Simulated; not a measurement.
# Ca on W(110): change of the work function, part 2 of 5

How does Ca on the longbridge site change the work function of W(110) as the layer fills?

Plane-wave DFT, PBE, built-in PAW (the session's first sound run).

So far, work function, upper face (eV): step 2 (the clean slab) 4.84.

### Step 3. Adsorbate added, coverage 0.25 ML

System of this step: CaW16 (Ca/W(110)). The cell holds 17 atoms: 16 W and 1 Ca. Cell: a = 5.473 Å, b = 5.473 Å, c = 27.877 Å, α = 90.0°, β = 90.0°, γ = 70.5°. Vacuum lies along c.

The clean slab as it ended is repeated in the plane and the adsorbate is set on one face; the cell's size fixes the coverage, and the k-mesh shrinks with it to keep the sampling density about even. Adsorbate and upper layers relax, since the dipole depends on the height.

input.yaml

```yaml
crystal:
  lattice:
    - [4.468914857, -3.16, 0.0]
    - [4.468914857, 3.16, 0.0]
    - [0.0, 0.0, 27.8768541214]
  atoms:
    - { symbol: W, position: [0.0, 0.0, 0.3228484807] }
    - { symbol: W, position: [0.25, 0.25, 0.403003057] }
    - { symbol: W, position: [0.0, 0.0, 0.4845163889] }
    - { symbol: W, position: [0.25, 0.25, 0.5631539883] }
    - { symbol: W, position: [0.0, 0.5, 0.3228484807] }
    - { symbol: W, position: [0.25, 0.75, 0.403003057] }
    - { symbol: W, position: [0.0, 0.5, 0.4845163889] }
    - { symbol: W, position: [0.25, 0.75, 0.5631539883] }
    - { symbol: W, position: [0.5, 0.0, 0.3228484807] }
    - { symbol: W, position: [0.75, 0.25, 0.403003057] }
    - { symbol: W, position: [0.5, 0.0, 0.4845163889] }
    - { symbol: W, position: [0.75, 0.25, 0.5631539883] }
    - { symbol: W, position: [0.5, 0.5, 0.3228484807] }
    - { symbol: W, position: [0.75, 0.75, 0.403003057] }
    - { symbol: W, position: [0.5, 0.5, 0.4845163889] }
    - { symbol: W, position: [0.75, 0.75, 0.5631539883] }
    - { symbol: Ca, position: [0.0, 0.0, 0.6771515193] }
kpoints:
  mp_grid: { grid: [6, 6, 1] }
hamiltonian:
  xc: pbe
scf:
  occupations: { method: fermi_dirac, width: 0.1 }
  convergence: { dr2_threshold: 1.0e-08 }
efield:
  axis: 3
  dipole_correction: true
  ramp_position: 0.97
  ramp_width: 0.06
relax:
  f_tol: 0.02
  max_steps: 60
  constraints: [{ sites: [0, 1, 4, 5, 8, 9, 12, 13] }]
output:
  bader: true
  dos: { projected: true, e_range: [-8, 4] }
  write_potential: true
  write_density: true
  volumetric_format: npy
  elf: true
```

Started as:

```
> dft run input.yaml --threads 4 --pin off --max-ram 6144MiB --backend cpu --events-out ev --progress --plain --runs-dir out
```

Numbers of over 12 decimals in the logs are rounded to 6 here.

Log:

```text
[...]
Crystal: 17 atoms, lattice volume = 787.341 Å³
Basis set: ecut = 420 eV, 15365 PW (Γ), exchange–correlation on 80×80×384 points (8 copies of the dense FFT grid, shifted against one another)
Bands: 141, of which v1, the nominal top of the filled ones, is band 117 counted from 1 (116 counted from 0)
Symmetry: 4 space group operations
[...]
k-points: 13 of 36
[...]
SCF iter   1: F=—  HF=-167964.123674 eV  |F-HF|=—  |Δ(HF+E_count)|=         —  Δρ=1.24e-2  dr2=5.26e1  ethr=1.77e-3  p=0.571 e·Å  D=1.31e-1 V/Å  ΔV_dip=-3.66 eV  dr2_dipole=4.00e1  V_vac-E_F(+/−)=1.75/5.40 eV  ⟨swp⟩=15.1  Hψ=11544  notcnv=0
[...]
SCF iter  12: F=-167963.071514 eV  HF=-167963.071514 eV  |F-HF|=2.94e-9  |Δ(HF+E_count)|=   1.42e-8  Δρ=3.86e-7  dr2=2.31e-9  ethr=4.27e-12  p=0.330 e·Å  D=7.58e-2 V/Å  ΔV_dip=-2.11 eV  dr2_dipole=2.72e-10  V_vac-E_F(+/−)=2.79/4.90 eV  ⟨swp⟩=12.7  Hψ=13520  notcnv=0
SCF 1 converged in 12 iterations: F = -167963.071514 eV  dr2 = 2.31e-9
[...]
relax step   1: F+E_penalty+E_count = -167963.07151433 eV  Δ(F+E_penalty+E_count) = +0.000e0 eV  max|allowed force component| = 1.364e0 eV/Å  Δτ_max = 0.0000 Å  (12 SCF iters, accepted)
[...]
SCF iter   1: F=—  HF=-167963.398856 eV  |F-HF|=—  |Δ(HF+E_count)|=         —  Δρ=3.41e-3  dr2=3.33e-1  ethr=1.20e-4  p=0.330 e·Å  D=7.58e-2 V/Å  ΔV_dip=-2.11 eV  dr2_dipole=1.31e-4  V_vac-E_F(+/−)=2.80/4.91 eV  ⟨swp⟩=2.1  Hψ=7328  notcnv=0
[...]
eigensolver tolerance schedule calibrated: the retry pair's looser diagonalisation under-reported the residual by θ = 0.16 (0.11/decade); ethr = c·dr2/N_el runs at the constant in force after the calibration composes with the one it found (an armed cap, an earlier calibration), c = 7.8e-2
[...]
SCF iter   2: F=—  HF=-167963.363353 eV  |F-HF|=—  |Δ(HF+E_count)|=   3.55e-2  Δρ=1.77e-3  dr2=9.28e-2  ethr=1.11e-4  p=0.365 e·Å  D=8.40e-2 V/Å  ΔV_dip=-2.34 eV  dr2_dipole=3.31e-3  V_vac-E_F(+/−)=2.56/4.90 eV  ⟨swp⟩=4.2  Hψ=3615  notcnv=0
[...]
SCF iter  11: F=-167963.352200 eV  HF=-167963.352200 eV  |F-HF|=1.46e-10  |Δ(HF+E_count)|=   3.20e-9  Δρ=3.16e-7  dr2=2.53e-9  ethr=3.34e-12  p=0.366 e·Å  D=8.41e-2 V/Å  ΔV_dip=-2.35 eV  dr2_dipole=5.57e-17  V_vac-E_F(+/−)=2.55/4.90 eV  ⟨swp⟩=9.3  Hψ=15055  notcnv=0
SCF 2 converged in 11 iterations: F = -167963.352200 eV  dr2 = 2.53e-9
[...]
relax step   2: F+E_penalty+E_count = -167963.35220004 eV  Δ(F+E_penalty+E_count) = -2.807e-1 eV  max|allowed force component| = 1.274e0 eV/Å  Δτ_max = 0.1917 Å  (11 SCF iters, accepted)
SCF iter   1: F=—  HF=-167963.633994 eV  |F-HF|=—  |Δ(HF+E_count)|=         —  Δρ=3.54e-3  dr2=9.43e-1  ethr=1.26e-3  p=0.366 e·Å  D=8.41e-2 V/Å  ΔV_dip=-2.35 eV  dr2_dipole=1.45e-1  V_vac-E_F(+/−)=2.58/4.93 eV  ⟨swp⟩=8.3  Hψ=5425  notcnv=0
[...]
SCF iter  10: F=-167963.583044 eV  HF=-167963.583044 eV  |F-HF|=1.95e-9  |Δ(HF+E_count)|=   2.60e-8  Δρ=6.40e-7  dr2=9.83e-9  ethr=4.27e-12  p=0.407 e·Å  D=9.36e-2 V/Å  ΔV_dip=-2.61 eV  dr2_dipole=3.15e-10  V_vac-E_F(+/−)=2.29/4.90 eV  ⟨swp⟩=13.8  Hψ=14658  notcnv=0
SCF 3 converged in 10 iterations: F = -167963.583044 eV  dr2 = 9.83e-9
relax step   3: F+E_penalty+E_count = -167963.58304433 eV  Δ(F+E_penalty+E_count) = -2.308e-1 eV  max|allowed force component| = 8.304e-1 eV/Å  Δτ_max = 0.1924 Å  (10 SCF iters, accepted)
[...]
relax step   4: F+E_penalty+E_count = -167963.68726794 eV  Δ(F+E_penalty+E_count) = -1.042e-1 eV  max|allowed force component| = 1.241e-1 eV/Å  Δτ_max = 0.1950 Å  (9 SCF iters, accepted)
[...]
relax step   5: F+E_penalty+E_count = -167963.69240899 eV  Δ(F+E_penalty+E_count) = -5.141e-3 eV  max|allowed force component| = 1.338e-1 eV/Å  Δτ_max = 0.0616 Å  (10 SCF iters, accepted)
[...]
relax step   6: F+E_penalty+E_count = -167963.69535618 eV  Δ(F+E_penalty+E_count) = -2.947e-3 eV  max|allowed force component| = 3.437e-2 eV/Å  Δτ_max = 0.0148 Å  (8 SCF iters, accepted)
SCF iter   1: F=—  HF=-167963.694732 eV  |F-HF|=—  |Δ(HF+E_count)|=         —  Δρ=1.25e-4  dr2=7.68e-4  ethr=1.31e-6  p=0.445 e·Å  D=1.02e-1 V/Å  ΔV_dip=-2.85 eV  dr2_dipole=1.67e-4  V_vac-E_F(+/−)=2.05/4.90 eV  ⟨swp⟩=2.0  Hψ=2876  notcnv=0
[...]
SCF iter   6: F=-167963.695444 eV  HF=-167963.695444 eV  |F-HF|=7.57e-10  |Δ(HF+E_count)|=   2.45e-8  Δρ=4.30e-7  dr2=3.35e-9  ethr=4.27e-12  p=0.445 e·Å  D=1.02e-1 V/Å  ΔV_dip=-2.85 eV  dr2_dipole=7.75e-10  V_vac-E_F(+/−)=2.05/4.90 eV  ⟨swp⟩=11.4  Hψ=13620  notcnv=0
SCF 7 converged in 6 iterations: F = -167963.695444 eV  dr2 = 3.35e-9
relax step   7: F+E_penalty+E_count = -167963.69544371 eV  Δ(F+E_penalty+E_count) = -8.753e-5 eV  max|allowed force component| = 2.813e-3 eV/Å  Δτ_max = 0.0027 Å  (6 SCF iters, accepted)
NSCF: frozen V_eff on 13 k-points
[...]
SCF converged after 6 iterations
Free energy (F): -167963.695444 eV
[...]
Internal energy: -167963.282828 eV  (E = F + TS)
E sigma→0 (E₀):  -167963.489136 eV
Entropy (-TS):   -0.412616 eV (-24.272 meV/atom)
Fermi energy:    5.449950 eV
Dipole field:    D = 0.102189 V/Å  (p = 0.444638 e·Å, saw-weighted, corrected)
Work function:   Φ+ = 2.0477 eV   Φ− = 4.8964 eV
[...]
--- Forces (eV/Å), atoms counted from 1 ---
  atom   1  W      0.00000000     0.00000000     0.37841515
  atom   2  W      0.01298294    -0.00000000    -0.31017202
  atom   3  W      0.00000000     0.00000000     0.00281265
  atom   4  W     -0.00016556    -0.00000000    -0.00163981
  atom   5  W      0.00000000     0.00000000     0.34430041
  atom   6  W      0.00000000     0.03417315    -0.41571970
  atom   7  W      0.00000000    -0.00000000     0.00013357
  atom   8  W      0.00000000    -0.00094398    -0.00040356
  atom   9  W      0.00000000     0.00000000     0.34430041
  atom  10  W      0.00000000    -0.03417315    -0.41571970
  atom  11  W      0.00000000     0.00000000     0.00013357
  atom  12  W      0.00000000     0.00094398    -0.00040356
  atom  13  W      0.00000000     0.00000000     0.38479600
  atom  14  W     -0.01298294    -0.00000000    -0.31017202
  atom  15  W      0.00000000    -0.00000000    -0.00008247
  atom  16  W      0.00016556     0.00000000    -0.00163981
  atom  17  Ca     0.00000000     0.00000000     0.00106682
  max |Σ_I F_I| component: 5.94e-6 eV/Å
--- Band table (eV; the first three rows and the last of 13) ---
  k-point 0: bands = [... 113 lower, 5.8330, 5.8536, 6.0056, 6.0783, 6.1644, 6.3341, 6.4437, 6.4922, ... 20 higher]
  k-point 1: bands = [... 113 lower, 5.3655, 5.6128, 5.6977, 5.7612, 5.9255, 6.3021, 6.4080, 6.5480, ... 20 higher]
  k-point 2: bands = [... 113 lower, 4.8409, 4.9798, 5.1971, 5.3953, 5.6189, 5.7649, 5.9926, 6.1164, ... 20 higher]
  k-point 12: bands = [... 113 lower, 4.7041, 4.7112, 4.7595, 4.9264, 4.9533, 5.0399, 5.0793, 5.4994, ... 20 higher]
--- Relaxed structure (7 steps of the walk, 7 accepted, 0 SCFs on fresh bases) ---
  F+E_penalty+E_count = -167963.69544371 eV   max|allowed force component| = 2.813e-3 eV/Å
  atoms:
    - { symbol: W, position: [0.0, 0.0, 0.3228484807] }
    - { symbol: W, position: [0.25, 0.25, 0.403003057] }
    - { symbol: W, position: [0, 0, 0.484282] }
    - { symbol: W, position: [0.246627, 0.246627, 0.564721] }
    - { symbol: W, position: [2.7755575615628914e-17, 0.5, 0.3228484807] }
    - { symbol: W, position: [0.25, 0.75, 0.403003057] }
    - { symbol: W, position: [2.7755575615628914e-17, 0.5, 0.484214] }
    - { symbol: W, position: [0.254864, 0.745136, 0.562813] }
    - { symbol: W, position: [0.5, 2.7755575615628914e-17, 0.3228484807] }
    - { symbol: W, position: [0.75, 0.25, 0.403003057] }
    - { symbol: W, position: [0.5, 2.7755575615628914e-17, 0.484214] }
    - { symbol: W, position: [0.745136, 0.254864, 0.562813] }
    - { symbol: W, position: [0.5, 0.5, 0.3228484807] }
    - { symbol: W, position: [0.75, 0.75, 0.403003057] }
    - { symbol: W, position: [0.5, 0.5, 0.484078] }
    - { symbol: W, position: [0.753373, 0.753373, 0.564721] }
    - { symbol: Ca, position: [5.527353003152276e-18, -5.527353003152276e-18, 0.654577] }
--- Bader charges: 17 sites ---
  site symbol  charge [e]  shift [e]
     0      W     -0.0529     0.0000
     1      W      0.0524     0.0000
     2      W      0.0490     0.0000
     3      W     -0.2437     0.0000
     4      W     -0.0577     0.0000
     5      W      0.0517     0.0000
     6      W      0.0464     0.0000
     7      W     -0.3387     0.0000
     8      W     -0.0577     0.0000
     9      W      0.0517     0.0000
    10      W      0.0464     0.0000
    11      W     -0.3387     0.0000
    12      W     -0.0573     0.0000
    13      W      0.0523     0.0000
    14      W      0.0447     0.0000
    15      W     -0.2437     0.0000
    16     Ca      0.9958     0.0001
  estimated error of the sums over rays = 7.2e-4 e
```

It took 15 min on 4 threads of Arm Neoverse N1, shared host; peak memory 3 GiB.

Relaxation path:

```tsv
step	energy less that of the first step (eV)	largest force component (eV/Å)
1	0.0000	1.3642
2	-0.2807	1.2737
3	-0.5115	0.8304
4	-0.6158	0.1241
5	-0.6209	0.1338
6	-0.6238	0.0344
7	-0.6239	0.0028
```

Forces are held to the 4 operations that the run works with; a distortion that breaks them can't arise in this run.

The atoms that moved most (Å):

```tsv
atom	dx	dy	dz	length
Ca17	0.000	0.000	-0.629	0.629
W16	0.030	0.000	0.044	0.053
W4	-0.030	0.000	0.044	0.053
W12	0.000	0.031	-0.010	0.032
W8	0.000	-0.031	-0.010	0.032
W15	0.000	0.000	-0.012	0.012
W7	0.000	0.000	-0.008	0.008
W11	0.000	0.000	-0.008	0.008
```

Final coordinates:

```
W Ca
1.0
     4.46891   -3.16000    0.00000
     4.46891    3.16000    0.00000
     0.00000    0.00000   27.87685
W Ca
16 1
Direct
  0.00000 0.00000 0.32285
  0.25000 0.25000 0.40300
  0.00000 0.00000 0.48428
  0.24663 0.24663 0.56472
  0.00000 0.50000 0.32285
  0.25000 0.75000 0.40300
  0.00000 0.50000 0.48421
  0.25486 0.74514 0.56281
  0.50000 0.00000 0.32285
  0.75000 0.25000 0.40300
  0.50000 0.00000 0.48421
  0.74514 0.25486 0.56281
  0.50000 0.50000 0.32285
  0.75000 0.75000 0.40300
  0.50000 0.50000 0.48408
  0.75337 0.75337 0.56472
  0.00000 0.00000 0.65458
```

Numbers from this step:

- energy at zero smearing: -167963.4891 eV
- work function, upper face: 2.048 eV
- work function, lower face: 4.896 eV
- dipole along the normal: 0.4446 e·Å
- step between the vacuum levels: -2.849 eV

Running mean over 2.234 Å of the planar mean; the ramp of the sawtooth is left out. Table of electron's electrostatic potential energy less the Fermi level by z:

```tsv
z (Å)	electron's electrostatic potential energy less the Fermi level (eV)
3.5	4.90
4.0	4.90
4.5	4.89
5.0	4.88
5.5	4.85
6.0	4.75
6.5	4.41
7.0	3.28
7.5	-0.137
8.0	-5.75
8.5	-10.5
9.0	-12.2
9.5	-12.5
10.0	-12.5
10.5	-12.6
11.0	-12.7
11.5	-12.7
12.0	-12.5
12.5	-12.4
13.0	-12.6
13.5	-12.7
14.0	-12.7
14.5	-12.7
15.0	-12.6
15.5	-12.3
16.0	-11.6
16.5	-8.59
17.0	-4.18
17.5	-1.24
18.0	-0.597
18.5	-0.719
19.0	-0.473
19.5	0.428
20.0	1.28
20.5	1.68
21.0	1.87
21.5	1.96
22.0	2.01
22.5	2.03
23.0	2.04
23.5	2.04
24.0	2.05
24.5	2.05
```

The density of states has structure finer than the step of the table below, so its rows give means over 0.25 eV, whole bins alone (the curve runs from -8 to 1.74 eV). Peaks (eV: height): -3.310: 28.2, -3.100: 43.7, -2.920: 29.0, -2.740: 29.3, -2.590: 28.0, -2.290: 35.0, 1.590: 28.0.

Table of density of states by energy, zero at the Fermi level; means over each step:

energy (eV), density of states (states/eV a cell) and a bar:
```
    -7.75        0.9 
    -7.50        1.8 #
    -7.25        2.0 #
    -7.00        2.3 ##
    -6.75        2.1 ##
    -6.50        1.6 #
    -6.25        4.3 ####
    -6.00        5.1 #####
    -5.75       10.8 #############
    -5.50        8.4 #########
    -5.25       10.9 #############
    -5.00       11.6 ##############
    -4.75       13.1 ###############
    -4.50       20.7 #########################
    -4.25       12.7 ###############
    -4.00       12.2 ##############
    -3.75        9.0 ##########
    -3.50        8.4 #########
    -3.25       19.9 ########################
    -3.00       24.7 ##############################
    -2.75       24.4 ##############################
    -2.50       20.8 #########################
    -2.25       22.3 ###########################
    -2.00       20.6 #########################
    -1.75       22.7 ###########################
    -1.50       22.4 ###########################
    -1.25       15.0 ##################
    -1.00       14.8 #################
    -0.75       10.4 ############
    -0.50       14.2 #################
    -0.25       11.7 ##############
     0.00       13.5 ################
     0.25       13.5 ################
     0.50       14.7 #################
     0.75       14.1 #################
     1.00       18.8 #######################
     1.25       20.4 #########################
     1.50       22.7 ############################
```

Projected DOS per atom over height of the atomic layer and energy from the Fermi level. Layers: W4 W4 W4 W4 Ca from below.

Ten even steps from '0' (0.00 states/eV) to '9' (1.72 states/eV), each cell a mean:
```
67751
65562
63352
52253
42252
62251
72361
95592
86692
76681
79980
37740
33330
45540
47640
25520
24420
12210
01100
00000
00000
00000
```
Columns: height of the atomic layer (Å) from 9 to 18.2 (not evenly spaced); rows upwards: energy from the Fermi level (eV) from -7.96 to 1.75.

Valence density in the ca plane at fractional y = 0.000, with atoms of W and Ca within 0.2 Å of it. It is the smooth field of the valence electrons, not physical close to the nuclei.

Ten steps, logarithmic in the rise over the least value, from '0' (0.0 e/Å³) to '9' (6.2 e/Å³), each cell a mean:
```
99743333346999854333333589974100000000000000
87543333335788643333332367753100000000000000
55433444333455433444332234421000000000000000
44333444333444433444332211110000000000000000
55433444334555433444332111000000000000000000
87543333335788643333322110000000000000000000
99743333346999854333321110000000000000000000
99743333346999854333321100000000000000000000
98643333345899753333322110000000000000000000
76433344334676543344332110000000000000000000
44333444333444433444332111000000000000000000
44333444333444433444332222210000000000000000
76433344334677543344332346642000000000000000
98643333345899753333332478874100000000000000
99743333346999854333333589985100000000000000
```
Columns run along c (16.0 Å, from fractional 0.32 to 0.90 of the cell), rows up along a (5.5 Å). Atoms in or near the plane, at fractional coordinates: W at (0.32, 0.00), W at (0.48, 0.00), W at (0.32, 0.50), W at (0.48, 0.50), Ca at (0.65, 0.00).

ELF in the ca plane at fractional y = 0.000, with atoms of W and Ca within 0.2 Å of it. It is the smooth field of the valence electrons, not physical close to the nuclei.

Ten even steps from '0' (0.00) to '9' (0.85), each cell a mean:
```
47535434534746734444541499996102454310000000
76345434542577424444553279983002444210000000
43345444553343345444565224431013443110000000
43454444555444455444566410000023322100000000
43345444553343345444566642101122211000000000
76345434532577424434455543222221100000000000
47535444534745734544454443322211000000000000
16535544535714734544444433322111000000000000
77435434533777634444455543322211100000000000
64345434542355335444456643111222110000000000
43454444554333355444566521000123221000000000
43454444554333355444566311210013432100000000
64345434542465335444564147862012443210000000
77435434533777634444552389995102454310000000
16535544535713734544541599997102454321000000
```
Columns run along c (16.0 Å, from fractional 0.32 to 0.90 of the cell), rows up along a (5.5 Å). Atoms in or near the plane, at fractional coordinates: W at (0.32, 0.00), W at (0.48, 0.00), W at (0.32, 0.50), W at (0.48, 0.50), Ca at (0.65, 0.00).

Electrostatic potential energy in the ca plane at fractional y = 0.000, with atoms of W and Ca within 0.2 Å of it. With pseudopotentials it is smooth inside the atoms' cores, unlike the true potential.

Ten even steps from '0' (-59 eV) to '9' (9 eV), each cell a mean:
```
00489999985100279999999730037899999999999999
24789999997423589999999864468999999999999999
77899989999877899999999987789999999999999999
88999888999988999989999999999999999999999999
77899989999777899999999999999999999999999999
24789999997423589999999999999999999999999999
00489999985100279999999999999999999999999999
00489999985000269999999999999999999999999999
02589999986201479999999999999999999999999999
56899989998655789999999999999999999999999999
88999888999888999989999999999999999999999999
88999988999888999989999998889999999999999999
46899989998655789999999876678999999999999999
02589999986201479999999741257899999999999999
00489999985000269999999620037899999999999999
```
Columns run along c (16.0 Å, from fractional 0.32 to 0.90 of the cell; values clipped at the 3rd and 97th percentile), rows up along a (5.5 Å). Atoms in or near the plane, at fractional coordinates: W at (0.32, 0.00), W at (0.48, 0.00), W at (0.32, 0.50), W at (0.48, 0.50), Ca at (0.65, 0.00).

The relaxation took 7 steps and lowered the energy by 0.62 eV; the largest force on the free atoms ends at 0.0028 eV/Å.

By hand: a sheet of dipoles makes a step −p/(ε₀A) in the electron's potential. With e/ε₀ = 180.95 V·Å, p = 0.4446 e·Å and A = 28.24 Å², that is −180.95 × (0.4446) / 28.24 = -2.849 eV, and the two vacuum levels of the run differ by -2.849 eV.

The covered face has 2.05 eV, -2.80 eV against the clean one; the bare back face has moved by -0.00 eV, a measure of how thin the slab is.

[end of part 2 of 5]

[Logs are printed without paths, hosts, clocks, repeated set-up lines and the standing remarks that a program may print on its own settings, such as how far it seeks lower states.]

[Hosts, paths, dates, database ids (printed as entryN), source tags and the programs' standing remarks are cut or masked in the printed files.]

[Maps of the electrostatic potential energy from the program leave out the sawtooth potential of an applied field or a dipole correction, so their vacuum need not be flat; planar profiles and work functions include it.]
